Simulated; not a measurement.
# Stack of 1T-SnO2 under 2H-CrSe2, upper layer turned by 180° in a perpendicular field, part 4 of 4

Wanted: the out-of-plane response of the stack of 1T-SnO2 under 2H-CrSe2, upper layer turned by 180°. A positive field points along +c.

Plane-wave DFT, PBE-D3(BJ), built-in PAW.

So far. Step 11 (Field on, atoms free, field -0.1 V/Å): The dipole is -0.0240 e·Å, -0.0456 e·Å from its value without field, and the gap on the mesh 0.443 eV. Step 12 (Response, atoms relaxed): The induced dipole is that of a conductor 9.33 Å thick.

**13. Varying the input: basis.xc_grid = 1**

This step: plane-wave DFT, PBE-D3(BJ), built-in PAW.

A run with a changed input: it repeats the earlier run at 0.05 V/Å with basis.xc_grid to 1.

input.yaml

```yaml
crystal:
  lattice:
    - [3.2008712309, 0.0, 0.0]
    - [-1.6004356154, 2.7720358002, 0.0]
    - [0.0, 0.0, 26.0540749952]
  atoms:
    - { symbol: O, position: [0.6666666667, 0.3333333333, 0.345435407] }
    - { symbol: Sn, position: [0.0, 0.0, 0.3845408489] }
    - { symbol: O, position: [0.3333333333, 0.6666666667, 0.4238760581] }
    - { symbol: Se, position: [0.0, 0.0, 0.5346268536] }
    - { symbol: Cr, position: [0.3333333333, 0.6666666667, 0.5944418197] }
    - { symbol: Se, position: [0.0, 0.0, 0.654564593] }
kpoints:
  mp_grid: { grid: [18, 18, 1] }
  band_path:
    path: [[0, 0, 0], [0.5, 0, 0], [0.33333333, 0.33333333, 0], [0, 0, 0]]
    npoints: 16
hamiltonian:
  xc: pbe
  dispersion: d3bj
scf:
  occupations: { method: fermi_dirac, width: 0.05 }
  convergence: { dr2_threshold: 1.0e-10 }
efield:
  axis: 3
  dipole_correction: true
  ramp_position: 0.97
  ramp_width: 0.06
  amplitude: 0.05
output:
  write_potential: true
  write_density: true
  volumetric_format: npy
basis:
  xc_grid: 1
```

Command:

```sh
$ dft run input.yaml --threads 4 --pin off --max-ram 6144MiB --backend cpu --events-out ev --progress --plain --runs-dir out
```

Numbers of over 12 decimals in the logs are rounded to 6 here.

Output:

```text
[...]
Crystal: 6 atoms, lattice volume = 231.176 Å³
Basis set: ecut = 420 eV, 4575 PW (Γ)
Bands: 44, of which v1, the nominal top of the filled ones, is band 36 counted from 1 (35 counted from 0)
Symmetry: 6 space group operations
[...]
k-points: 37 of 324 (time reversal used)
[...]
SCF iter   1: F=—  HF=-21483.133405 eV  |F-HF|=—  |Δ(HF+E_count)|=         —  Δρ=1.17e-1  dr2=4.38e1  ethr=3.10e-3  p=0.025 e·Å  D=1.95e-2 V/Å  ΔV_dip=-0.51 eV  dr2_dipole=2.19e0  V_vac-E_F(+/−)=5.58/4.90 eV  ⟨swp⟩=9.9  Hψ=7760  notcnv=0  defer=5
[...]
SCF iter  18: F=-21477.340090 eV  HF=-21477.340090 eV  |F-HF|=1.09e-11  |Δ(HF+E_count)|=  2.91e-11  Δρ=1.06e-7  dr2=2.73e-11  ethr=1.00e-12  p=0.044 e·Å  D=3.43e-2 V/Å  ΔV_dip=-0.89 eV  dr2_dipole=3.42e-12  V_vac-E_F(+/−)=5.37/5.07 eV  ⟨swp⟩=12.9  Hψ=6119  notcnv=0
SCF 1 converged in 18 iterations: F = -21477.340090 eV  dr2 = 2.73e-11
[...]
SCF converged after 18 iterations
Free energy (F): -21477.340090 eV
[...]
Internal energy: -21477.339737 eV  (E = F + TS)
E sigma→0 (E₀):  -21477.339914 eV
Entropy (-TS):   -0.000353 eV (-0.059 meV/atom)
Fermi energy:    1.495757 eV
Dipole field:    D = 0.034312 V/Å  (p = 0.043835 e·Å, saw-weighted, corrected)
Work function:   not extracted (applied field tilts the vacuum); planar V_es + V_field profile in the machine report
[...]
--- Band table (eV; the first three rows and the last of 37) ---
  k-point 0: bands = [... 32 lower, -0.3889, 0.3883, 0.3883, 0.9833, 1.6452, 4.1419, 4.1419, 4.2829, ... 4 higher]
  k-point 1: bands = [... 32 lower, -0.3638, 0.3335, 0.3956, 1.0208, 1.7363, 3.9386, 4.0523, 4.1626, ... 4 higher]
  k-point 2: bands = [... 32 lower, -0.2906, 0.1827, 0.3941, 1.0489, 2.0250, 3.4980, 3.5793, 3.9625, ... 4 higher]
  k-point 36: bands = [... 32 lower, -1.6403, -1.6065, -0.3542, 1.2782, 2.0425, 3.0336, 3.1317, 4.5264, ... 4 higher]
```

It took 28 s on 4 threads of Intel Xeon Platinum 8488C (Sapphire Rapids), shared host; peak memory 0.85 GiB.

This step gave:

| Item | Value |
| --- | --- |
| energy at zero smearing | -21477.3399 eV |
| dipole along the normal | 0.04384 e·Å |
| gap along the path | 0.3670 eV |
| smallest direct gap along the path | 0.6619 eV |
| gap, the smaller of path and mesh | 0.3670 eV |

Electronic bands along the path, in eV, zero at the Fermi level of the run, which the smearing sets inside the gap:

| point | band 33 | band 34 | band 35 | band 36 | band 37 | band 38 | band 39 | band 40 |
| --- | --- | --- | --- | --- | --- | --- | --- | --- |
| Γ | -1.88 | -1.11 | -1.11 | -0.51 | 0.15 | 2.65 | 2.65 | 2.79 |
| halfway | -1.89 | -1.48 | -1.44 | -0.76 | 1.13 | 1.57 | 1.63 | 1.92 |
| M | -2.49 | -1.78 | -0.93 | -0.93 | 0.78 | 1.03 | 2.52 | 2.69 |
| halfway | -2.92 | -2.74 | -1.78 | -0.43 | 0.75 | 1.26 | 1.98 | 2.86 |
| K | -3.14 | -3.10 | -1.85 | -0.22 | 0.55 | 1.54 | 1.64 | 3.03 |
| halfway | -2.57 | -1.88 | -1.20 | -0.70 | 1.03 | 1.24 | 1.47 | 2.18 |
| Γ | -1.88 | -1.11 | -1.11 | -0.51 | 0.15 | 2.65 | 2.65 | 2.79 |

| quantity | this run | earlier run | difference |
| --- | --- | --- | --- |
| dipole along the normal (e·Å) | 0.04384 | 0.04384 | 0 |
| gap along the path (eV) | 0.3670 | 0.3670 | 0 |
| smallest direct gap along the path (eV) | 0.6619 | 0.6619 | 0 |

Nothing in the table moves by 0.01 in its unit (for the dipole 0.5 % and 5e-5 e·Å).

**14. Varying the input**

Another changed input: it repeats the earlier run at 0.05 V/Å with efield.dipole_correction from true to false and efield.ramp_width from 0.06 to 0.04.

input.yaml: that of step 13 with these lines changed.

```diff
@@ -25,5 +25,5 @@
   axis: 3
-  dipole_correction: true
+  dipole_correction: false
   ramp_position: 0.97
-  ramp_width: 0.06
+  ramp_width: 0.04
   amplitude: 0.05
@@ -33,3 +33 @@
   volumetric_format: npy
-basis:
-  xc_grid: 1
```

Output:

```text
[...]
Crystal: 6 atoms, lattice volume = 231.176 Å³
Basis set: ecut = 420 eV, 4575 PW (Γ)
Bands: 44, of which v1, the nominal top of the filled ones, is band 36 counted from 1 (35 counted from 0)
Symmetry: 6 space group operations
[...]
k-points: 37 of 324 (time reversal used)
[...]
SCF iter   1: F=—  HF=-21477.346141 eV  |F-HF|=—  |Δ(HF+E_count)|=         —  Δρ=3.33e-3  dr2=4.20e-2  ethr=1.77e-3  p=0.081 e·Å  V_vac-E_F(+/−)=5.62/4.63 eV  ⟨swp⟩=10.1  Hψ=7651  notcnv=0  defer=10
[...]
SCF iter  14: F=-21477.341245 eV  HF=-21477.341245 eV  |F-HF|=1.82e-11  |Δ(HF+E_count)|=  5.09e-11  Δρ=1.10e-7  dr2=6.74e-11  ethr=1.00e-12  p=0.067 e·Å  V_vac-E_F(+/−)=5.72/4.70 eV  ⟨swp⟩=13.6  Hψ=4855  notcnv=0
SCF 1 converged in 14 iterations: F = -21477.341245 eV  dr2 = 6.74e-11
[...]
SCF converged after 14 iterations
Free energy (F): -21477.341245 eV
[...]
Internal energy: -21477.340801 eV  (E = F + TS)
E sigma→0 (E₀):  -21477.341023 eV
Entropy (-TS):   -0.000444 eV (-0.074 meV/atom)
Fermi energy:    1.521283 eV
Dipole field:    D = 0.052726 V/Å  (p = 0.067360 e·Å, saw-weighted)
Work function:   not extracted (applied field tilts the vacuum); planar V_es + V_field profile in the machine report
[...]
--- Band table (eV; the first three rows and the last of 37) ---
  k-point 0: bands = [... 32 lower, -0.3495, 0.4275, 0.4275, 1.0146, 1.6583, 4.1817, 4.1817, 4.3224, ... 4 higher]
  k-point 1: bands = [... 32 lower, -0.3244, 0.3727, 0.4345, 1.0549, 1.7462, 3.9789, 4.0914, 4.2028, ... 4 higher]
  k-point 2: bands = [... 32 lower, -0.2513, 0.2220, 0.4334, 1.0867, 2.0306, 3.5401, 3.6167, 4.0023, ... 4 higher]
  k-point 36: bands = [... 32 lower, -1.6409, -1.5950, -0.3140, 1.3176, 2.0816, 3.0734, 3.1713, 4.5663, ... 4 higher]
```

It took 20 s on 4 threads; peak memory 0.86 GiB; 78 s of CPU time.

| quantity | this run | earlier run | difference |
| --- | --- | --- | --- |
| dipole along the normal (e·Å) | 0.06736 | 0.04384 | 0.024 |
| gap along the path (eV) | 0.3407 | 0.3670 | -0.026 |
| smallest direct gap along the path (eV) | 0.6437 | 0.6619 | -0.018 |

With the dipole correction off, the periodic images add a field of their own to the typed one.

What moves beyond 0.01 in its unit (for the dipole 0.5 % and 5e-5 e·Å): dipole along the normal (+0.0235 e·Å), gap along the path (-0.0263 eV) and smallest direct gap along the path (-0.0182 eV).

These numbers are not those of the isolated slab.

**15. Summary of results**

```yaml
gap_without_field: 0.394 eV
ionisation_energy_upper_face: 5.26 eV
electron_affinity_upper_face: 4.87 eV
step_between_the_vacuum_levels: -0.440 eV
equivalent_conductor_thickness_atoms_held: 9.07 Å
equivalent_conductor_thickness_atoms_relaxed: 9.33 Å
```

In words: The induced dipole equals that of a perfect conductor 9.07 Å thick, while the outer atoms lie 8.05 Å apart; an out-of-plane ε follows only once a thickness t is chosen, by 1 − 1/ε = 9.07 Å / t. The two faces differ: the vacuum level above lies 0.44 eV lower than the one below. The gap goes from 0.39 eV to 0.26 eV at 0.3 V/Å. Letting the atoms follow the field adds 0.27 Å to the equivalent conductor thickness: the ionic part of the response. Semilocal functionals give gaps that are too small, and excitons are not included. The main runs have no spin polarisation; a magnetic state could lie lower and would change these results. Spin-orbit coupling is left out, which matters for the bands of elements this heavy.

[Logs are printed without paths, hosts, clocks, repeated set-up lines and the standing remarks that a program may print on its own settings, such as how far it seeks lower states.]

[Hosts, paths, dates, database ids (printed as entryN), source tags and the programs' standing remarks are cut or masked in the printed files.]

[Maps of the electrostatic potential energy from the program leave out the sawtooth potential of an applied field or a dipole correction, so their vacuum need not be flat; planar profiles and work functions include it.]
